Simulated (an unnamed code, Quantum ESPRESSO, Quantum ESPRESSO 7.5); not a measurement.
## Complex bands of ZnSe, zinc blende type, lattice constant set to 5.766 Å

Wanted: the complex band structure of ZnSe, zinc blende type, lattice constant set to 5.766 Å, as for a tunnel barrier.

Method: plane-wave DFT, LDA, GBRV ultrasoft pseudopotentials (cross-check by the unnamed code with PAW datasets), in Quantum ESPRESSO 7.5.

**1. The starting structure**

It takes space group F-43m (No. 216, cubic). The conventional cell has a = 5.766 Å, b = 5.766 Å, c = 5.766 Å, α = 90.00°, β = 90.00°, γ = 90.00°. Zn has 4 Se at 2.50 Å nearest. Nearest to Se lie 4 Zn at 2.50 Å. Farther neighbours and most contacts between anions are not listed.

**2. SCF with pw.x**

pwcond needs a cell whose third axis lies along the current and stands perpendicular to the other two.

The input, scf.in:

```
&control
  prefix = 'scf'
  outdir = './out'
  pseudo_dir = './pseudo'
  calculation = 'scf'
  tprnfor = .true.
/
&system
  ibrav = 0
  nat = 4
  ntyp = 2
  ecutwfc = 40
  ecutrho = 200
  occupations = 'fixed'
  nbnd = 30
/
&electrons
  conv_thr = 1e-09
  mixing_beta = 0.6
  electron_maxstep = 120
/
ATOMIC_SPECIES
  Zn  65.3800  zn_lda_v1.uspp.F.UPF
  Se  78.9710  se_lda_v1.uspp.F.UPF
CELL_PARAMETERS angstrom
  4.07717770032163 0.00000000000000 0.00000000000000
  0.00000000000000 4.07717770032163 0.00000000000000
  0.00000000000000 0.00000000000000 5.76600000000000
ATOMIC_POSITIONS crystal
  Zn  0.000000000000 0.000000000000 0.000000000000
  Se  0.500000000000 0.000000000000 0.250000000000
  Zn  0.500000000000 0.500000000000 0.500000000000
  Se  0.000000000000 0.500000000000 0.750000000000
K_POINTS automatic
  6 6 6 0 0 0
```

The run is started by

```bash
> OMP_NUM_THREADS=1 mpirun -n 2 pw.x -nk 2 -in scf.in > scf.out
```

Log:

```text
Program PWSCF v.7.5 starts
[citation notice left out]

     Parallel version (MPI & OpenMP), running on       2 processor cores
     Number of MPI processes:                 2
     Threads/MPI process:                     1

     MPI processes distributed on     1 nodes
[...]
Current dimensions of program PWSCF are:
     Max number of different atomic species (ntypx) = 10
     Max number of k-points (npk) =  40000
     Max angular momentum in pseudopotentials (lmaxx) =  4
     Found identity + ( -0.5000 -0.5000 -0.5000) symmetry
     This is a supercell, fractional translations are disabled
     Message from routine setup:
     using ibrav=0 with symmetry is DISCOURAGED, use correct ibrav instead

     K-points division:     npool     =       2
     Subspace diagonalization in iterative solution of the eigenvalue problem:
     a serial algorithm will be used

     G-vector sticks info
     --------------------
     sticks:   dense  smooth     PW     G-vecs:    dense   smooth      PW
     Sum         949     749    233                30917    22031    3705

     Using Slab Decomposition

     bravais-lattice index     =            0
     lattice parameter (alat)  =       7.7047  a.u.
     unit-cell volume          =     646.8305 (a.u.)^3
     number of atoms/cell      =            4
     number of atomic types    =            2
     number of electrons       =        52.00
     number of Kohn-Sham states=           30
     kinetic-energy cutoff     =      40.0000  Ry
     charge density cutoff     =     200.0000  Ry
     scf convergence threshold =      1.0E-09
     mixing beta               =       0.6000
     number of iterations used =            8  plain     mixing
     Exchange-correlation= SLA  PZ   NOGX NOGC
                           (   1   1   0   0   0   0   0)

     celldm(1)=   7.704749  celldm(2)=   0.000000  celldm(3)=   0.000000
     celldm(4)=   0.000000  celldm(5)=   0.000000  celldm(6)=   0.000000

     crystal axes: (cart. coord. in units of alat)
               a(1) = (   1.000000   0.000000   0.000000 )
               a(2) = (   0.000000   1.000000   0.000000 )
               a(3) = (   0.000000   0.000000   1.414214 )

     reciprocal axes: (cart. coord. in units 2 pi/alat)
               b(1) = (  1.000000  0.000000  0.000000 )
               b(2) = (  0.000000  1.000000  0.000000 )
               b(3) = (  0.000000  0.000000  0.707107 )

     PseudoPot. # 1 for Zn read from file:
     ./pseudo/zn_lda_v1.uspp.F.UPF
     Pseudo is Ultrasoft, Zval = 20.0
     Generated by new atomic code, or converted to UPF format
     Using radial grid of  943 points,  6 beta functions with:
                l(1) =   0
                l(2) =   0
                l(3) =   1
                l(4) =   1
                l(5) =   2
                l(6) =   2
     Q(r) pseudized with  8 coefficients,  rinner =    1.100   1.100   1.100
                                                       1.100   1.100

     PseudoPot. # 2 for Se read from file:
     ./pseudo/se_lda_v1.uspp.F.UPF
     Pseudo is Ultrasoft + core correction, Zval =  6.0
     Generated by new atomic code, or converted to UPF format
     Using radial grid of  877 points,  6 beta functions with:
                l(1) =   0
                l(2) =   0
                l(3) =   1
                l(4) =   1
                l(5) =   2
                l(6) =   2
     Q(r) pseudized with  8 coefficients,  rinner =    1.300   1.300   1.300
                                                       1.300   1.300

     atomic species   valence    mass     pseudopotential
     Zn               20.00    65.38000     Zn( 1.00)
     Se                6.00    78.97100     Se( 1.00)

      8 Sym. Ops. (no inversion) found

   Cartesian axes

     site n.     atom                  positions (alat units)
         1        Zn     tau(   1) = (   0.0000000   0.0000000   0.0000000  )
         2        Se     tau(   2) = (   0.5000000   0.0000000   0.3535534  )
         3        Zn     tau(   3) = (   0.5000000   0.5000000   0.7071068  )
         4        Se     tau(   4) = (   0.0000000   0.5000000   1.0606602  )

     number of k points=    40
                       cart. coord. in units 2pi/alat
        k(    1) = (   0.0000000   0.0000000   0.0000000), wk =   0.0092593
        k(    2) = (   0.0000000   0.0000000   0.1178511), wk =   0.0185185
        k(    3) = (   0.0000000   0.0000000   0.2357023), wk =   0.0185185
        k(    4) = (   0.0000000   0.0000000  -0.3535534), wk =   0.0092593
        k(    5) = (   0.0000000   0.1666667   0.0000000), wk =   0.0370370
        k(    6) = (   0.0000000   0.1666667   0.1178511), wk =   0.0740741
        k(    7) = (   0.0000000   0.1666667   0.2357023), wk =   0.0740741
        k(    8) = (   0.0000000   0.1666667  -0.3535534), wk =   0.0370370
        k(    9) = (   0.0000000   0.3333333   0.0000000), wk =   0.0370370
        k(   10) = (   0.0000000   0.3333333   0.1178511), wk =   0.0740741
[...]
k(   40) = (  -0.5000000  -0.5000000  -0.3535534), wk =   0.0092593

     Dense  grid:    30917 G-vectors     FFT dimensions: (  36,  36,  50)

     Smooth grid:    22031 G-vectors     FFT dimensions: (  32,  32,  45)

     Estimated max dynamical RAM per process >      95.11 MB

     Estimated total dynamical RAM >     182.67 MB

     Initial potential from superposition of free atoms

     starting charge      51.9997, renormalised to      52.0000
     Starting wfcs are   34 randomized atomic wfcs

     total cpu time spent up to now is        1.6 secs

     per-process dynamical memory:    54.6 Mb

     Self-consistent Calculation

     iteration #  1     ecut=    40.00 Ry     beta= 0.60
     Davidson diagonalization with overlap
     ethr =  1.00E-02,  avg # of iterations =  3.1

     Threshold (ethr) on eigenvalues was too large:
     Diagonalizing with lowered threshold

     Davidson diagonalization with overlap
     ethr =  2.70E-04,  avg # of iterations =  2.4

     total cpu time spent up to now is        4.3 secs

     total energy              =   -1008.98515620 Ry
     estimated scf accuracy    <       0.14125344 Ry

     iteration #  2     ecut=    40.00 Ry     beta= 0.60
[...]
total energy              =   -1009.02229253 Ry
     estimated scf accuracy    <       0.07372418 Ry

     iteration #  3     ecut=    40.00 Ry     beta= 0.60
[...]
total energy              =   -1009.03741069 Ry
     estimated scf accuracy    <       0.00208019 Ry

     iteration #  4     ecut=    40.00 Ry     beta= 0.60
[...]
total energy              =   -1009.03760163 Ry
     estimated scf accuracy    <       0.00019686 Ry

     iteration #  5     ecut=    40.00 Ry     beta= 0.60
[...]
total energy              =   -1009.03763371 Ry
     estimated scf accuracy    <       0.00000163 Ry

     iteration #  6     ecut=    40.00 Ry     beta= 0.60
[...]
total energy              =   -1009.03764418 Ry
     estimated scf accuracy    <       0.00000032 Ry

     iteration #  7     ecut=    40.00 Ry     beta= 0.60
[...]
total energy              =   -1009.03764430 Ry
     estimated scf accuracy    <       0.00000008 Ry

     iteration #  8     ecut=    40.00 Ry     beta= 0.60
[...]
total energy              =   -1009.03764430 Ry
     estimated scf accuracy    <       0.00000004 Ry

     iteration #  9     ecut=    40.00 Ry     beta= 0.60
[...]
total energy              =   -1009.03764431 Ry
     estimated scf accuracy    <          1.8E-09 Ry

     iteration # 10     ecut=    40.00 Ry     beta= 0.60
[...]
End of self-consistent calculation

          k = 0.0000 0.0000 0.0000 (  2773 PWs)   bands (ev):

  -118.9688-118.9688 -73.6009 -73.6007 -73.6007 -73.6007 -73.6006 -73.6006
    -7.6432  -6.6972  -1.1150  -1.1150  -1.1149  -1.0586  -0.8975  -0.8975
    -0.7966  -0.7964  -0.7546  -0.6385   0.7561   3.3402   3.3402   5.3671
     5.3679   5.3679   6.1901   8.2817   8.6752  11.0801

          k = 0.0000 0.0000 0.1179 (  2770 PWs)   bands (ev):

  -118.9688-118.9688 -73.6009 -73.6007 -73.6007 -73.6007 -73.6006 -73.6006
    -7.5880  -6.7707  -1.1168  -1.1031  -1.1031  -1.0638  -0.9155  -0.9155
    -0.8012  -0.7936  -0.7574  -0.7065   1.0161   3.4480   3.4480   4.5139
     5.1813   5.1813   7.1021   8.3865   8.7974  10.6848

          k = 0.0000 0.0000 0.2357 (  2762 PWs)   bands (ev):

  -118.9688-118.9688 -73.6008 -73.6008 -73.6007 -73.6007 -73.6006 -73.6006
    -7.4324  -6.9627  -1.1178  -1.0834  -1.0692  -1.0692  -0.9616  -0.9616
    -0.8122  -0.7922  -0.7859  -0.7650   1.6470   3.4501   3.7543   3.7543
     4.7315   4.7315   8.2523   8.7019   9.0547   9.9352

          k = 0.0000 0.0000-0.3536 (  2774 PWs)   bands (ev):

  -118.9688-118.9688 -73.6008 -73.6008 -73.6006 -73.6006 -73.6006 -73.6006
    -7.2065  -7.2065  -1.1076  -1.1076  -1.0184  -1.0184  -1.0184  -1.0184
    -0.8183  -0.8183  -0.7755  -0.7755   2.4818   2.4818   4.2100   4.2100
     4.2100   4.2100   8.9962   8.9962   9.2456   9.2456

          k = 0.0000 0.1667 0.0000 (  2763 PWs)   bands (ev):

  -118.9688-118.9688 -73.6009 -73.6007 -73.6007 -73.6007 -73.6006 -73.6006
    -7.5353  -6.6996  -1.1070  -1.1009  -1.0930  -1.0350  -0.9145  -0.8865
    -0.8015  -0.7942  -0.7663  -0.5907   0.7923   2.7834   3.5085   3.9308
     4.9817   5.2890   7.4428   8.6138   9.7037  10.7920

          k = 0.0000 0.1667 0.1179 (  2765 PWs)   bands (ev):

  -118.9688-118.9688 -73.6009 -73.6008 -73.6007 -73.6007 -73.6006 -73.6006
    -7.4852  -6.7624  -1.0947  -1.0917  -1.0917  -1.0380  -0.9321  -0.9008
    -0.7980  -0.7978  -0.7660  -0.6561   0.9608   2.9689   3.4461   3.6063
     5.1343   5.1348   7.5457   8.7185   9.7793  11.0361

[...]
highest occupied, lowest unoccupied level (ev):     5.3679    6.1901

!    total energy              =   -1009.03764431 Ry
     estimated scf accuracy    <          2.9E-10 Ry

     The total energy is the sum of the following terms:
     one-electron contribution =    -951.98351668 Ry
     hartree contribution      =     486.78117680 Ry
     xc contribution           =    -141.59004932 Ry
     ewald contribution        =    -402.24525510 Ry

     convergence has been achieved in  10 iterations

     Forces acting on atoms (cartesian axes, Ry/au):

     atom    1 type  1   force =     0.00000000    0.00000000    0.00000000
     atom    2 type  2   force =     0.00000000    0.00000000   -0.00000001
     atom    3 type  1   force =     0.00000000    0.00000000    0.00000000
     atom    4 type  2   force =     0.00000000    0.00000000    0.00000001

     Total force =     0.000000     Total SCF correction =     0.000001
     SCF correction compared to forces is large: reduce conv_thr to get better values

[...]
=------------------------------------------------------------------------------=
   JOB DONE.
=------------------------------------------------------------------------------=
```

Run time: 23 s. Hardware: 2 MPI ranks of Intel Xeon Platinum 8559C (Emerald Rapids), shared host; peak memory 0.23 GiB.

This step gave:

| Property | Result |
| --- | --- |
| free energy | -13728.6565 eV |
| valence top, on the run's zero | 5.368 eV |
| conduction bottom, on the run's zero | 6.190 eV |
| gap by band count | 0.8223 eV |

The program's own clock; routines nest. Time by routine:

| routine | wall time (s) | calls |
| --- | --- | --- |
| PWSCF | 22.13 | 1 |
| electrons | 20.27 | 1 |
| c_bands | 16.66 | 11 |
| cegterg | 13.59 | 220 |
| h_psi | 9.14 | 1036 |
| fftw | 7.25 | 45730 |
| vloc_psi | 7.24 | 1036 |
| sum_band | 2.82 | 11 |
| init_run | 1.44 | 1 |
| calbec | 1.35 | 1336 |
| h_psi:calbec | 0.96 | 1036 |
| s_psi | 0.87 | 1036 |
| add_vuspsi | 0.86 | 1036 |
| newd | 0.8 | 11 |

The run needed 10 iterations to bring the estimated error under 1e-09 Ry.

(Continued in part 2 of 4.)

[Logs are printed without paths, hosts, clocks, repeated set-up lines and the standing remarks that a program may print on its own settings, such as how far it seeks lower states.]

[Hosts, paths, dates, database ids (printed as entryN), source tags and the programs' standing remarks are cut or masked in the printed files.]

[Maps of the electrostatic potential energy from the unnamed code leave out the sawtooth potential of an applied field or a dipole correction, so their vacuum need not be flat; planar profiles and work functions include it.]
